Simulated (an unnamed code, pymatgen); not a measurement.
**Cs2SrSi2: diffraction from a script**

Aim: the powder lines of Cs2SrSi2, from the structure by a short script. A made-up structure: cell and coordinates come from a PBEsol relaxation of a made-up starting structure.

Library: pymatgen 2026.9.24; kinematic powder X-ray diffraction, neutral independent atoms without anomalous dispersion, Lorentz-polarisation factor of an unpolarised beam without monochromator. For the neutron runs: kinematic powder neutron diffraction, constant wavelength, bound coherent scattering lengths of natural elements, Lorentz factor 1/(sin² θ cos θ), nuclear scattering alone.

## Run 1: Mo Kα1 X-rays, λ = 0.7093 Å

run.py:

```python
from pymatgen.analysis.diffraction.xrd import XRDCalculator
from pymatgen.core import Lattice, Structure

s = Structure.from_spacegroup(
    "I4/mmm", Lattice.tetragonal(4.80045, 15.5928),
    ["Cs", "Sr", "Si"],
    [[0.5, 0, 0.25],
     [0, 0, 0],
     [0.5, 0.5, 0.07199]], tol=1e-3)
print(s.composition.formula, "|", len(s), "sites | density %.3f g/cm^3" % s.density)
calc = XRDCalculator(wavelength="MoKa1", debye_waller_factors={"Cs": 1.2, "Sr": 1.49, "Si": 1.93})
pat = calc.get_pattern(s, two_theta_range=(1, 30))
print("2theta      d       I   hkl x multiplicity")
for tt, d, i, hkls in zip(pat.x, pat.d_hkls, pat.y, pat.hkls):
    if i >= 0.5:
        print("%7.3f %7.4f %7.2f  " % (tt, d, i) + " ".join("(" + " ".join(map(str, h["hkl"])) + ")x%d" % h["multiplicity"] for h in hkls))
```

```console
$ python run.py
```

```text
Cs4 Sr2 Si4 | 10 sites | density 3.786 g/cm^3
2theta      d       I   hkl x multiplicity
  5.214  7.7964   25.23  (0 0 2)x2
  8.867  4.5879    1.96  (1 0 1)x8
 10.440  3.8982   33.62  (0 0 4)x2
 11.544  3.5265    5.35  (1 0 3)x8
 11.994  3.3944    5.51  (1 1 0)x4
 13.086  3.1122  100.00  (1 1 2)x8
 15.588  2.6152    6.46  (1 0 5)x8
 15.687  2.5988    5.16  (0 0 6)x2
 15.927  2.5599   13.64  (1 1 4)x8
 16.994  2.4002   26.83  (2 0 0)x4
 17.787  2.2940    5.51  (2 0 2)x8
 19.198  2.1268    0.68  (2 1 1)x16
 19.793  2.0635   18.63  (1 1 6)x8
 19.985  2.0439   22.80  (2 0 4)x8
 20.218  2.0206    3.94  (1 0 7)x8
 20.592  1.9842    2.14  (2 1 3)x16
 20.967  1.9491    3.94  (0 0 8)x2
 23.139  1.7683    3.74  (2 1 5)x16
 23.207  1.7632    6.27  (2 0 6)x8
 24.123  1.6972    8.97  (2 2 0)x4
 24.223  1.6903    5.40  (1 1 8)x8
 24.697  1.6584    2.08  (2 2 2)x8
 25.139  1.6296    1.36  (1 0 9)x8
 26.293  1.5593    0.72  (0 0 10)x2
 26.348  1.5561    9.35  (2 2 4)x8
 26.527  1.5458    3.11  (2 1 7)x16
 27.021  1.5180    1.16  (3 1 0)x8
 27.112  1.5131    6.84  (2 0 8)x8
 27.538  1.4901   20.56  (3 1 2)x16
 28.850  1.4237    0.85  (3 0 5)x8
 28.905  1.4210    2.98  (2 2 6)x8
 28.990  1.4169    6.78  (1 1 10)x8
 29.039  1.4146    4.18  (3 1 4)x16
```

Time and hardware: 1.1 s on 4 threads of Intel(R) Xeon(R) Platinum 8488C (Sapphire Rapids), on a shared host, peak memory 0.17 GiB.

33 lines are printed; the strongest is 112 at 13.09° (d = 3.112 Å).

## Run 2: neutrons of λ = 1.494 Å

POSCAR:

```
sample
1.0
    4.8004485700     0.0000000000     0.0000000000
    0.0000000000     4.8004485700     0.0000000000
    0.0000000000     0.0000000000    15.5927952700
Cs Sr Si
4 2 4
Direct
0.50000000 0.00000000 0.25000000
0.00000000 0.50000000 0.25000000
0.00000000 0.50000000 0.75000000
0.50000000 0.00000000 0.75000000
0.00000000 0.00000000 0.00000000
0.50000000 0.50000000 0.50000000
0.50000000 0.50000000 0.07199000
0.00000000 0.00000000 0.42801000
0.00000000 0.00000000 0.57199000
0.50000000 0.50000000 0.92801000
```

run.py:

```python
from pymatgen.analysis.diffraction.neutron import NDCalculator
from pymatgen.core import Structure

s = Structure.from_file("POSCAR")
print(s.composition.formula, "|", len(s), "sites | density %.3f g/cm^3" % s.density)
calc = NDCalculator(wavelength=1.494)
pat = calc.get_pattern(s, two_theta_range=(10, 50))
print("2theta      d       I   hkl x multiplicity")
for tt, d, i, hkls in zip(pat.x, pat.d_hkls, pat.y, pat.hkls):
    if i >= 0.1:
        print("%7.3f %7.4f %7.2f  " % (tt, d, i) + " ".join("(" + " ".join(map(str, h["hkl"])) + ")x%d" % h["multiplicity"] for h in hkls))
```

```console
$ python run.py
```

```text
Cs4 Sr2 Si4 | 10 sites | density 3.786 g/cm^3
2theta      d       I   hkl x multiplicity
 10.996  7.7964    0.50  (0 0 2)x2
 22.095  3.8982   18.56  (0 0 4)x2
 24.459  3.5265    6.68  (1 0 3)x8
 25.426  3.3944    2.25  (1 1 0)x4
 27.775  3.1122  100.00  (1 1 2)x8
 33.194  2.6152   20.50  (1 0 5)x8
 33.410  2.5988    4.32  (0 0 6)x2
 33.932  2.5599    4.34  (1 1 4)x8
 36.266  2.4002   39.34  (2 0 0)x4
 38.008  2.2940    0.18  (2 0 2)x8
 42.447  2.0635    9.21  (1 1 6)x8
 42.875  2.0439   21.52  (2 0 4)x8
 43.393  2.0206   19.55  (1 0 7)x8
 44.230  1.9842    4.46  (2 1 3)x16
 45.071  1.9491    2.15  (0 0 8)x2
 49.977  1.7683   19.82  (2 1 5)x16
```

Run time: 1.3 s on 4 threads of Intel(R) Xeon(R) Platinum 8488C (Sapphire Rapids), on a shared host, peak memory 0.17 GiB.

16 lines are printed; the strongest is 112 at 27.77° (d = 3.112 Å).

**Reading.** The cell of run 1 is tetragonal, I4/mmm. All indices obey h+k+l=2n, so the lattice is body-centred (I). The space group sets no further condition on zones or rows. Absences alone leave I4, I-4, I4/m, I422, I4mm, I-4m2, I-42m and I4/mmm; intensities must choose among them.

[Logs are printed without paths, hosts, clocks, repeated set-up lines and the standing remarks that a program may print on its own settings, such as how far it seeks lower states.]

[A formula made up here can match a known compound.]
